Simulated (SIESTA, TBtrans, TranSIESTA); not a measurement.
# Shot noise of a stretched cobalt chain: Fano factor and noise power from spin-resolved transmissions

## Problem

A monatomic cobalt chain has one bond drawn out by 1.8 Å. The two halves of the chain serve as metallic leads, and the long bond is the contact. Conductance measures only the total transmission of such a contact. Shot noise also depends on how that total is shared among channels, so it is used to count channels and to look for spin-polarised transport in atomic-scale junctions.

The chain is a model junction, built from typical bond lengths and not relaxed. Its transmissions at the Fermi level were computed with the PBEsol functional and non-equilibrium Green functions. Transport is taken as coherent and elastic, with transmissions constant over the bias window.

| quantity | symbol | value | unit | origin |
| --- | --- | --- | --- | --- |
| conductance in units of G₀ = 2e²/h | $g$ | 0.5251 | – | computed [1] |
| open channels of the lead, both spins counted | $N$ | 7 | – | computed [1] |
| eigenchannel transmission 1, spin up | $\tau_1$ | 0.604 | – | computed [1] |
| eigenchannel transmission 2, spin down | $\tau_2$ | 0.439 | – | computed [1] |
| eigenchannel transmission 3, spin down | $\tau_3$ | 0.00634 | – | computed [1] |
| bias | $V$ | 50 | mV | chosen condition |
| temperature | $\Theta$ | 77 | K | chosen condition |
| level of the transmission function | $\text{level}$ | PBEsol, DZP atomic-orbital basis | – | computed [1] |

[1] Computed: TBtrans 5.4.2, PBEsol, numerical atomic orbitals (DZP), PseudoDojo norm-conserving files converted to PSML; open system by non-equilibrium Green functions.

Constants: $G_0$ = 7.7481×10⁻⁵ S; $k_B$ = 8.6173×10⁻⁵ eV/K; $k_B$ = 1.3806×10⁻²³ J/K.

1. Derive the noise power of independent channels at bias $V$ and temperature $\Theta$.
2. Find what the conductance alone says about the Fano factor, first for spin-degenerate channels and then without that restriction.
3. Find the Fano factor from the eigenchannels, and the current and noise power at the stated bias and temperature.
4. Decide whether the noise would reveal that the two spins are transmitted differently.

## Noise of a stream of attempts

Count each spin separately, so that $n$ labels spin-resolved eigenchannels. In an energy interval $dE$ a channel offers $dE/h$ independent attempts per second. The leads are filled according to the Fermi functions $f_L=f(E-eV)$ and $f_R=f(E)$. An electron crosses to the right with probability $p_+=\tau f_L(1-f_R)$ and to the left with $p_-=\tau f_R(1-f_L)$. If both incoming states are filled, the Pauli principle allows no net transfer.

The variance of the transferred number per attempt is $p_++p_--(p_+-p_-)^2$. The one-sided noise power is twice the charge variance per unit time, so

$$S=\frac{2e^2}{h}\sum_n\int dE\,\left\{\tau_n\left[f_L(1-f_R)+f_R(1-f_L)\right]-\tau_n^2(f_L-f_R)^2\right\}.$$

At zero temperature $f_L=1$ and $f_R=0$ in a window of width $eV$. The stream of $eV/h$ attempts per second is then itself noiseless, and each attempt is a binomial trial:

$$S=\frac{2e^3V}{h}\sum_n\tau_n(1-\tau_n),\qquad I=\frac{e^2V}{h}\sum_n\tau_n,$$

$$F=\frac{S}{2eI}=\frac{\sum_n\tau_n(1-\tau_n)}{\sum_n\tau_n}.$$

For spin-degenerate channels each sum doubles, which gives $S=2e(2e^2/h)V\sum\tau_n(1-\tau_n)$ with one term per spin pair.

At finite temperature, put $u=eV/2k_B\Theta$. Since $f_R(1-f_L)=e^{-2u}f_L(1-f_R)$, and the difference of these two products is $f_L-f_R$,

$$f_L(1-f_R)+f_R(1-f_L)=(f_L-f_R)\coth u .$$

Its integral is $eV\coth u$, because $\int(f_L-f_R)\,dE=eV$. The same bracket also equals $f_L(1-f_L)+f_R(1-f_R)+(f_L-f_R)^2$. With $f(1-f)=-k_B\Theta\,df/dE$, each of the first two terms integrates to $k_B\Theta$, so

$$\int(f_L-f_R)^2dE=eV\coth u-2k_B\Theta .$$

Inserting both integrals, with $G=(e^2/h)\sum\tau_n$, gives

$$S=4k_B\Theta G\left[1-F+F\,u\coth u\right].$$

For $V\to0$ this is the Johnson-Nyquist noise $4k_B\Theta G$; for $u\gg1$ the bias-dependent part becomes $2eIF$.

## What the conductance allows

Write $F=1-\sum\tau_n^2/\sum\tau_n$. At fixed total transmission, $F$ is least when $\sum\tau_n^2$ is greatest. Moving an amount $\epsilon$ from a channel $b$ to a more open channel $a$ changes the sum of squares by $2\epsilon(a-b)+2\epsilon^2>0$. The extreme case therefore has channels filled one after another, with one partly open. For spin-degenerate channels the total per spin is $g$, and no channel is full here:

$$x=g-0=0.525,$$

$$F_{min}=\frac{x(1-x)}{g}=\frac{0.525\,(1-0.525)}{0.5251}=0.475 .$$

The greatest $F$ follows from $\sum(\tau_n-2g/N)^2\ge0$, where $N$ counts both spins and the total is $2g$. This gives $\sum\tau_n^2\ge(2g)^2/N$, with equality when all channels share evenly:

$$F_{max}=1-\frac{2g}{N}=1-\frac{2\times0.5251}{7}=0.850 .$$

The upper bound needs no spin degeneracy, but the lower one does. The odd number of lead channels already shows that the spins are not equivalent. If they may differ, the filling argument applies to the total $2g$, which is slightly above one. One spin channel could be fully open and another barely open, and $F$ could fall to roughly 0.05. For this magnetic contact the conductance alone therefore says little about the noise.

## Fano factor from the eigenchannels

The total transmission is

$$\sum\tau=0.604+0.439+0.00634=1.049,$$

which is $2g$ within rounding, so these three channels carry essentially all the current. The partition sum is

$$\sum\tau(1-\tau)=0.604(1-0.604)+0.439(1-0.439)+0.00634(1-0.00634)$$

$$=0.2392+0.2463+0.006300=0.492,$$

and hence

$$F=\frac{0.492}{1.049}=0.469 .$$

## Current and noise at 50 mV and 77 K

$$I=G_0gV=(7.7481\times10^{-5}\ \mathrm{S})(0.5251)(50\times10^{-3}\ \mathrm{V})=2.03\ \mathrm{µA}$$

$$u=\frac{50\times10^{-3}\ \mathrm{eV}}{2(8.6173\times10^{-5}\ \mathrm{eV/K})(77\ \mathrm{K})}=3.77$$

The equilibrium noise is

$$S_0=4k_B\Theta G_0g=4(1.3806\times10^{-23}\ \mathrm{J/K})(77\ \mathrm{K})(7.7481\times10^{-5}\ \mathrm{S})(0.5251)=1.73\times10^{-25}\ \mathrm{A^2/Hz}.$$

With $\coth(3.77)=1.001$ and $Fu\coth u=1.770$,

$$S=1.73\times10^{-25}\,(1-0.469+1.770)=3.98\times10^{-25}\ \mathrm{A^2/Hz}.$$

The part $S_0(1-F)$ is thermal and makes up somewhat under a quarter of the total. It must be allowed for before a Fano factor is read from measured noise.

## Does the noise reveal the spin?

| quantity | estimate | reference | unit | estimate less reference |
| --- | --- | --- | --- | --- |
| least Fano factor from g alone, for spin-degenerate channels, against the eigenchannel value | 0.475 | 0.469 (a) | – | +0.0060 |
| greatest Fano factor from g and N alone, against the eigenchannel value | 0.850 | 0.469 (a) | – | +0.381 |

(a) Full calculation, as in [1].

The reference is the Fano factor of the computed eigenchannels. The bounds use the conductance from the same calculation, so the comparison tests only the assumed sharing of the transmission. The upper bound is far off because it spreads the current over seven equal channels, whereas two carry nearly all of it.

The spin-degenerate minimum lies 0.006 above the eigenchannel value. Let the two main transmissions differ by $2\delta$. Then $\sum\tau^2\approx2(g-\tau_3/2)^2+2\delta^2$, and to first order in $\tau_3$

$$F\approx(1-g)-\frac{\delta^2}{g}+\tau_3 .$$

The first term is $F_{min}$. The spin difference, with $\delta\approx0.08$, lowers $F$ by about 0.013, and the weak third channel raises it by about 0.006. The closeness to the minimum is thus partly a cancellation. It also reflects the fact that each spin has one dominant channel of middling transmission.

A Fano factor below the spin-degenerate minimum does rule out spin-degenerate channels in principle. Here the margin is about one per cent of $F$, and a third channel of twice the strength would all but remove it. A noise measurement on such a contact would not prove the spin splitting.

The value of $F$ itself is less secure than this margin might suggest. Since $F$ lies close to $1-g$, an error of, say, 0.1 in $g$ would move $F$ by about 0.1 the other way. The noise power is steadier, because its shot part varies as $g(1-g)$, which is nearly flat around one half.

The assumption of elastic transport is strained at this bias. Vibrations of metallic contacts have energies of a few tens of meV at most, so 50 mV can excite them and inelastic scattering would alter the noise. Taking the transmission as constant is the milder assumption: in the full calculation the total transmission has only a small slope at the Fermi level.

Wall times in the study that this comes from, which may hold more runs than are used here (PBEsol, spin-polarised, Co, k-mesh 1×1×2, basis DZP, transverse mesh 1×1), all on 4 MPI ranks of Arm Neoverse V2, shared host:

| program | run | atoms | runs | wall time |
| --- | --- | --- | --- | --- |
| SIESTA | SCF | 4 | 6 | 5 s each |
| TranSIESTA | SCF | 12 | 6 | 36 to 87 s each |
| TBtrans | transmission | 12 | 1 | 4.3 s |

Each time is that of one step. Some steps read the files of earlier runs, which need not all be listed here.
